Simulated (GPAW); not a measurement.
**2H-TaOSe monolayer: simulated STM images**

Wanted: filled- and empty-state images of 2H-TaOSe monolayer, with its work function.

Program: GPAW 26.7.0. Level of theory: GPAW, PAW setups; layer in a repeated cell with vacuum, relaxation of atoms and in-plane cell, in the first sound run; inputs show where later runs differ. Results are calculated unless marked as measured.

Most raw output is cut from this account.

## Step 1: Starting point

The cell holds 3 atoms: 1 Se, 1 Ta and 1 O. Its edges and angles: a = 3.247 Å, b = 3.247 Å, c = 19.182 Å, α = 90.0°, β = 90.0°, γ = 120.0°. Vacuum lies along c.

## Step 2: Relaxing the atoms

Forces are removed first; all later runs use this geometry.

The input, run.py:

```python
import json
import numpy as np
from ase import Atoms
from ase.filters import FrechetCellFilter
from ase.optimize import BFGS
from gpaw import GPAW, PW

slab = Atoms(
    ['Se', 'Ta', 'O'],
    positions=[
        [-0.00000, 1.87469, 8.00000],
        [0.00000, 0.00000, 10.01197],
        [-0.00000, 1.87469, 11.18229]],
    cell=[[3.24706, 0.0, 0.0], [-1.62353, 2.81204, 0.0], [0.0, 0.0, 19.1823]],
    pbc=[True, True, True])

slab.calc = GPAW(mode=PW(600), xc='PBE', kpts={'size': (12, 12, 1), 'gamma': True},
                 occupations={'name': 'fermi-dirac', 'width': 0.05}, nbands='160%',
                 convergence={'density': 1e-05}, maxiter=200,
                 symmetry={'tolerance': 1e-3}, txt='slab.txt')
result = {}
# The in-plane cell is free; stress needs a cell that repeats along all three vectors
path = []
opt = BFGS(FrechetCellFilter(slab, mask=[1, 1, 0, 0, 0, 1]), maxstep=0.2)
opt.attach(lambda: path.append((slab.get_potential_energy(), slab.positions.tolist(), slab.get_forces().tolist())))
result['relaxed'] = bool(opt.run(fmax=0.02, steps=45))
result['path'] = path
result['cell'] = slab.cell.tolist()
print('in-plane lattice', slab.cell.cellpar().round(4)[[0, 1, 5]])
energy = slab.get_potential_energy()
fermi = slab.calc.get_fermi_level()
v = slab.calc.get_electrostatic_potential().mean((0, 1)) - fermi
n = slab.calc.get_pseudo_density().mean((0, 1))
L = slab.cell[2, 2]
z = np.arange(len(v)) * L / len(v)
low, high = slab.positions[:, 2].min(), slab.positions[:, 2].max()
below, above = np.interp([low - 5.8, high + 5.8], z, v)
slopes = [np.interp(x, z, np.gradient(v, z)) for x in (low - 5.8, high + 5.8)]
eps = np.array([[slab.calc.get_eigenvalues(k, s) for k in range(len(slab.calc.get_ibz_k_points()))]
                for s in range(slab.calc.get_number_of_spins())]) - fermi
top, bottom = eps[eps < 0].max(), eps[eps > 0].min()
dipole = slab.get_dipole_moment()[2]
print(f'energy {energy:.4f} eV, Fermi level {fermi:.4f} eV, dipole {dipole:.5f} e A')
print(f'potential 5.8 A off the faces, from the Fermi level: lower {below:.4f} eV, upper {above:.4f} eV')
print(f'slope of the potential there: lower {slopes[0]:.5f}, upper {slopes[1]:.5f} eV/A')
print(f'nearest levels on the mesh: {top:.4f} and {bottom:.4f} eV')
print('magnetic moment', round(slab.get_magnetic_moment(), 3))
result.update(energy=energy, fermi=fermi, dipole=dipole, below=below, above=above, slopes=slopes, edges=[top, bottom],
              z=z.tolist(), v=v.tolist(), n=n.tolist(), positions=slab.positions.tolist(),
              forces=slab.get_forces(apply_constraint=False).tolist(), moments=slab.get_magnetic_moments().tolist())
json.dump(result, open('result.json', 'w'))
```

Started as:

```
OMP_NUM_THREADS=1 OPENBLAS_NUM_THREADS=1 python run.py
```

The job ended after 2 min (1 thread of AMD EPYC 9R45 (Zen 5), shared host; peak memory 0.4 GiB).

Numbers from this step:

```yaml
dipole_along_the_normal: -0.02776 e·Å
levels_nearest_the_fermi_level_on_the_mesh: -0.009841, 0.002841 eV from the Fermi level
```

Electrostatic potential energy of an electron (without an applied field's), less the Fermi level, planar mean against z:

```csv
z (Å),"electrostatic potential energy of an electron (without an applied field's), less the Fermi level, planar mean (eV)"
0.0,5.33
0.5,5.31
1.0,5.30
1.5,5.28
2.0,5.27
2.5,5.25
3.0,5.24
3.5,5.22
4.0,5.21
4.5,5.19
5.0,5.18
5.5,5.15
6.0,5.07
6.5,4.78
7.0,3.47
7.5,-2.23
8.0,-18.5
8.5,-14.0
9.0,-4.48
9.5,-12.7
10.0,-23.0
10.5,-13.8
11.0,-11.8
11.5,0.802
12.0,4.78
12.5,5.40
13.0,5.49
13.5,5.49
14.0,5.48
14.5,5.47
15.0,5.45
15.5,5.44
16.0,5.42
16.5,5.41
17.0,5.39
17.5,5.38
18.0,5.36
18.5,5.35
19.0,5.33
```

The pseudo valence density, planar mean oscillates, so the rows of the table below give means over windows of 1 Å about each position, cut where the curve ends. Its maxima inside the range that stand out by 2 % of the span (Å: e/Å³): 7.7: 0.396, 8.6: 0.479, 9.9: 1.30, 11.0: 0.901. Its minima: 8.2: 0.233, 9.1: 0.404, 10.6: 0.793.

The pseudo valence density, planar mean by z; means over each step:

```csv
z (Å),"pseudo valence density, planar mean (e/Å³)"
4,1.3e-5
5,2.7e-4
6,0.00587
7,0.112
8,0.334
9,0.463
10,1.05
11,0.752
12,0.0986
13,0.00246
14,8.0e-5
```

The relaxation lowered the energy of the cell by 0.533 eV (energies extrapolated to zero smearing; the optimiser's log prints free energies). The largest force left on a free atom is 0.0099 eV/Å.

## Step 3: Plane waves, PBE

The work function is the vacuum plateau of the electrostatic potential less the Fermi level; a dipole layer lets the two faces have plateaus of their own.

This step: GPAW, PAW setups; slab in vacuum (GPAW 26.7.0).

The cell differs from the one that the last finished run ended in (c 19.182 → 18.845 Å).

The input, run.py:

```python
import json
import numpy as np
from ase import Atoms
from ase.dft.stm import STM
from gpaw import GPAW, PW

slab = Atoms(
    ['Se', 'Ta', 'O'],
    positions=[
        [0.00000, 1.84736, 8.00000],
        [-0.00000, -0.00000, 9.81421],
        [0.00000, 1.84736, 10.84518]],
    cell=[[3.19973, -0.0, 0.0], [-1.59987, 2.77105, 0.0], [0.0, 0.0, 18.8452]],
    pbc=[True, True, False])

slab.calc = GPAW(mode=PW(500), xc='PBE', kpts={'size': (12, 12, 1), 'gamma': True},
                 occupations={'name': 'fermi-dirac', 'width': 0.05}, nbands='160%',
                 convergence={'density': 1e-05}, maxiter=200,
                 poissonsolver={'dipolelayer': 'xy'},
                 symmetry={'tolerance': 1e-3}, txt='slab.txt')
result = {}
energy = slab.get_potential_energy()
fermi = slab.calc.get_fermi_level()
v = slab.calc.get_electrostatic_potential().mean((0, 1)) - fermi
n = slab.calc.get_pseudo_density().mean((0, 1))
L = slab.cell[2, 2]
z = np.arange(len(v)) * L / len(v)
low, high = slab.positions[:, 2].min(), slab.positions[:, 2].max()
below, above = np.interp([low - 5.8, high + 5.8], z, v)
slopes = [np.interp(x, z, np.gradient(v, z)) for x in (low - 5.8, high + 5.8)]
eps = np.array([[slab.calc.get_eigenvalues(k, s) for k in range(len(slab.calc.get_ibz_k_points()))]
                for s in range(slab.calc.get_number_of_spins())]) - fermi
top, bottom = eps[eps < 0].max(), eps[eps > 0].min()
dipole = slab.get_dipole_moment()[2]
print(f'energy {energy:.4f} eV, Fermi level {fermi:.4f} eV, dipole {dipole:.5f} e A')
print(f'potential 5.8 A off the faces, from the Fermi level: lower {below:.4f} eV, upper {above:.4f} eV')
print(f'slope of the potential there: lower {slopes[0]:.5f}, upper {slopes[1]:.5f} eV/A')
print(f'nearest levels on the mesh: {top:.4f} and {bottom:.4f} eV')
print('magnetic moment', round(slab.get_magnetic_moment(), 3))
result.update(energy=energy, fermi=fermi, dipole=dipole, below=below, above=above, slopes=slopes, edges=[top, bottom],
              z=z.tolist(), v=v.tolist(), n=n.tolist(), positions=slab.positions.tolist(),
              forces=slab.get_forces(apply_constraint=False).tolist(), moments=slab.get_magnetic_moments().tolist())

# Images need the states of the whole zone, up to time reversal
slab.calc = slab.calc.fixed_density(symmetry={'point_group': False}, txt='states.txt', nbands='220%',
                                    convergence={'bands': 'CBM+0.8'})
stm = STM(slab)
result['stm'] = []
for bias in [-0.5, 0.5]:
    height = high + 4.0
    current = stm.get_averaged_current(bias, height)
    x, y, h = stm.scan(bias, current)
    i, f = divmod(height / L * stm.ldos.shape[2], 1)
    I = abs((1 - f) * stm.ldos[:, :, int(i)] + f * stm.ldos[:, :, int(i) + 1])
    print(f'bias {bias} V: mean current at 4.0 A {current:.4e}, corrugation {np.ptp(h):.4f} A')
    result['stm'].append(dict(bias=bias, current=current, h=(h - high).tolist(), I=I.tolist()))
json.dump(result, open('result.json', 'w'))
```

Elapsed: 58 s, on 1 thread; peak memory 0.47 GiB.

This step gave:

| Property | Result |
| --- | --- |
| dipole along the normal | -0.02094 e·Å |
| levels nearest the Fermi level on the mesh | -0.01008, 0.002064 eV from the Fermi level |
| upper work function | 5.547 eV |
| lower work function | 5.120 eV |
| corrugation -0.5 | 0.3161 Å |
| corrugation 0.5 | 0.3314 Å |

The electrostatic potential energy of an electron (without an applied field's), less the Fermi level, planar mean by z:

```csv
z (Å),"electrostatic potential energy of an electron (without an applied field's), less the Fermi level, planar mean (eV)"
0.0,5.33
0.5,5.12
1.0,5.12
1.5,5.12
2.0,5.12
2.5,5.12
3.0,5.12
3.5,5.12
4.0,5.12
4.5,5.12
5.0,5.11
5.5,5.09
6.0,4.99
6.5,4.50
7.0,2.27
7.5,-6.81
8.0,-21.8
8.5,-8.53
9.0,-5.67
9.5,-17.9
10.0,-21.3
10.5,-11.5
11.0,-7.94
11.5,3.07
12.0,5.14
12.5,5.48
13.0,5.53
13.5,5.54
14.0,5.55
14.5,5.55
15.0,5.55
15.5,5.55
16.0,5.55
16.5,5.55
17.0,5.55
17.5,5.55
18.0,5.55
18.5,5.52
```

The pseudo valence density, planar mean oscillates, so the rows of the table below give means over windows of 0.5 Å about each position, cut where the curve ends. Its maxima inside the range that stand out by 2 % of the span (Å: e/Å³): 7.69: 0.391, 8.46: 0.485, 9.81: 1.33, 10.77: 0.898. Its minima: 8.08: 0.252, 8.85: 0.407, 10.38: 0.796.

The pseudo valence density, planar mean by z; means over each step:

```csv
z (Å),"pseudo valence density, planar mean (e/Å³)"
4.5,8.0e-5
5.0,3.7e-4
5.5,0.00167
6.0,0.00819
6.5,0.0365
7.0,0.151
7.5,0.343
8.0,0.302
8.5,0.449
9.0,0.448
9.5,0.923
10.0,1.14
10.5,0.847
11.0,0.717
11.5,0.228
12.0,0.0346
12.5,0.00577
13.0,9.8e-4
13.5,1.7e-4
14.0,3.3e-5
```

Tip height over the top atom over a1 and a2. Sample bias -0.5 V, constant current at the mean current 4.0 Å over the top atom.

Values in Å, 12 rows by 16 columns, each cell a mean:
```
4.00 3.95 3.93 3.96 3.95 3.94 3.95 4.04 4.02 3.94 3.93 3.96 3.97 3.91 3.98 4.02
3.96 3.94 3.96 3.92 3.91 3.92 3.95 3.97 3.94 3.91 3.90 3.94 3.97 3.94 3.98 4.01
3.97 3.96 3.92 3.98 4.00 3.92 3.92 3.92 3.94 4.05 3.91 3.96 3.97 3.95 3.95 3.95
3.96 3.94 3.93 3.92 3.93 3.96 3.95 3.92 3.93 3.92 3.94 3.99 4.02 4.01 4.01 4.03
3.92 3.99 3.98 3.93 3.93 3.93 3.92 3.97 4.00 3.96 4.04 4.14 4.10 4.09 4.12 4.16
4.02 4.05 3.98 3.93 3.92 3.92 3.96 4.05 4.04 3.96 4.06 4.11 4.10 4.10 4.04 4.01
3.93 3.94 3.92 3.98 3.99 3.92 3.93 4.01 3.94 3.96 4.01 4.06 4.05 4.00 3.95 4.00
3.93 3.94 3.92 3.91 3.93 3.95 4.04 4.15 4.04 4.03 4.03 4.03 4.04 4.05 4.08 4.15
3.98 3.97 3.97 3.97 3.98 4.03 4.09 4.11 4.10 4.06 4.03 4.06 4.10 4.10 4.09 4.03
3.95 3.91 3.93 3.95 3.96 4.01 4.07 4.10 4.08 4.00 4.02 4.09 4.10 4.06 4.00 3.96
4.01 4.01 4.01 3.98 3.96 4.02 4.10 4.16 3.95 3.96 4.07 4.13 4.05 3.98 3.96 4.00
4.00 4.01 4.00 3.96 3.97 3.99 3.98 4.02 4.00 3.95 4.00 4.02 3.99 3.95 3.99 4.02
```
Columns: a1 from 0 to 0.944; rows upwards: a2 from 0 to 0.944.

Local density of states summed over the bias window over a1 and a2. Sample bias -0.5 V, constant height 4.0 Å over the top atom.

Ten even steps from '0' (1.00 × 1e-7 arbitrary) to '9' (2.62 × 1e-7 arbitrary):
```
332221124421122233
322210124210122234
122100011000122122
121001000100121111
210010110100122112
211001210011244444
122101101221467764
244100014422589852
342011024312588521
221000122112565211
110000112223443222
211111245554345554
222222468864468864
122212479853589742
122111478522587411
333211465212564112
334212442112442124
233112212321221133
```
Columns: a1 from 0 to 0.944; rows upwards: a2 from 0 to 0.944.

Tip height over the top atom over a1 and a2. Sample bias 0.5 V, constant current at the mean current 4.0 Å over the top atom.

Ten even steps from '0' (3.87 Å) to '9' (4.20 Å):
```
413434881188434314
333012222222103333
440898222289804455
531992222299135555
342821221282434334
282222122228213431
882222222288056650
812221222181267621
812222221852466425
882898288523454325
882992881233443321
241814202444444420
330033156654456651
543454367643467634
433453466433466435
313553352222253355
443554101551014553
543453288888235434
```
Columns: a1 from 0 to 0.944; rows upwards: a2 from 0 to 0.944.

Local density of states summed over the bias window over a1 and a2. Sample bias 0.5 V, constant height 4.0 Å over the top atom.

Values in units of 1e-8 arbitrary, 12 rows by 16 columns, each cell a mean:
```
5.4 4.9 5.3 5.3 5.4 5.6 5.3 4.8 4.8 5.4 5.6 5.2 5.4 5.4 4.8 5.5
5.7 5.5 4.8 4.4 4.9 4.9 4.9 5.0 4.6 4.9 4.6 4.5 5.3 5.7 5.9 6.0
5.9 5.3 4.9 4.7 4.7 4.6 4.8 4.5 4.8 4.8 4.9 5.2 5.7 6.0 6.1 6.2
5.4 5.6 5.0 4.7 4.5 3.9 4.2 4.5 4.7 5.2 5.6 5.3 5.3 5.6 5.4 5.3
5.7 5.1 4.9 5.0 4.6 4.4 5.0 5.1 4.8 5.6 5.4 5.7 7.6 8.0 6.1 5.1
5.3 4.7 4.7 4.7 4.7 4.6 4.8 4.8 5.1 5.5 5.4 6.8 8.6 7.4 5.5 5.4
5.7 5.5 5.1 4.7 4.9 5.3 5.5 5.5 5.4 5.2 5.4 6.0 5.9 5.3 5.2 5.5
5.5 5.5 4.8 4.5 5.2 5.5 5.3 5.2 5.7 5.6 5.6 5.8 5.6 5.6 5.3 5.1
5.7 5.4 5.0 5.3 5.5 5.3 6.2 8.3 8.2 6.2 5.6 6.4 8.2 8.2 6.1 5.3
6.0 5.4 5.5 6.2 5.8 5.6 7.3 8.5 6.6 5.3 5.4 6.8 8.3 7.2 5.6 6.1
5.3 5.0 5.6 6.4 5.9 5.3 5.5 5.3 5.3 5.3 5.2 5.3 5.5 5.6 6.3 6.1
6.4 5.6 5.5 6.2 5.9 5.3 5.4 5.5 5.4 5.6 5.5 5.3 5.7 6.1 5.7 5.6
```
Columns: a1 from 0 to 0.944; rows upwards: a2 from 0 to 0.944.

The potential is flat to 5.6e-5 eV/Å where it is read, so the vacuum is wide enough.

## Step 4: A changed run

One more run, with changed settings.

run.py, as its differences from that of step 3:

```diff
@@ -3,3 +3,2 @@
 from ase import Atoms
-from ase.dft.stm import STM
 from gpaw import GPAW, PW
@@ -17,3 +16,3 @@
                  occupations={'name': 'fermi-dirac', 'width': 0.05}, nbands='160%',
-                 convergence={'density': 1e-05}, maxiter=200,
+                 convergence={'density': 1e-05}, maxiter=3,
                  poissonsolver={'dipolelayer': 'xy'},
@@ -42,16 +41,2 @@
               forces=slab.get_forces(apply_constraint=False).tolist(), moments=slab.get_magnetic_moments().tolist())
-
-# Images need the states of the whole zone, up to time reversal
-slab.calc = slab.calc.fixed_density(symmetry={'point_group': False}, txt='states.txt', nbands='220%',
-                                    convergence={'bands': 'CBM+0.8'})
-stm = STM(slab)
-result['stm'] = []
-for bias in [-0.5, 0.5]:
-    height = high + 4.0
-    current = stm.get_averaged_current(bias, height)
-    x, y, h = stm.scan(bias, current)
-    i, f = divmod(height / L * stm.ldos.shape[2], 1)
-    I = abs((1 - f) * stm.ldos[:, :, int(i)] + f * stm.ldos[:, :, int(i) + 1])
-    print(f'bias {bias} V: mean current at 4.0 A {current:.4e}, corrugation {np.ptp(h):.4f} A')
-    result['stm'].append(dict(bias=bias, current=current, h=(h - high).tolist(), I=I.tolist()))
 json.dump(result, open('result.json', 'w'))
```

Elapsed: 4.6 s, on 1 thread; peak memory 0.22 GiB.

The fault put into the input: too few SCF iterations (maxiter = 3).

## Step 5: Summary of results

- work function, upper and lower face: 5.547 and 5.120 eV
- dipole along the normal: -0.0209 e Å
- corrugation at -0.5 V: 0.316 Å as printed, 0.18 Å or less without short-wave noise
- corrugation at 0.5 V: 0.331 Å as printed, 0.074 Å or less without short-wave noise

In words: At -0.5 V and 0.5 V GPAW's map carries short-wave noise, which can't be real at this height: without waves under 1.5 Å it spans 0.18 Å against 0.32 Å printed and 0.074 Å against 0.33 Å printed. The reading below uses the filtered value, which may still be too high. The corrugation at constant current is largest at -0.5 V, where the tip height varies by 0.18 Å over the cell. Negative sample bias images filled states, positive bias empty ones. The two faces differ by 0.43 eV, the step that the slab's dipole makes (e p/(ε0 A) gives 0.43 eV), so the dipole layer is needed. The images are of Tersoff-Hamann type: an s-wave tip, no tip-sample forces, heights closer than in a microscope. The relaxation of atoms and cell ran in a fully periodic cell without the dipole layer, so the atoms of this polar layer felt a small spurious field. The cell holds an odd number of electrons, so without spin polarisation it must come out metallic and without a moment, whatever its true state. The layer's cell and atoms come from the relaxation; spin-orbit coupling and temperature are left out.

[Logs are printed without paths, hosts, clocks, repeated set-up lines and the standing remarks that a program may print on its own settings, such as how far it seeks lower states.]

[Hosts, paths, dates, database ids (printed as entryN), source tags and the programs' standing remarks are cut or masked in the printed files.]
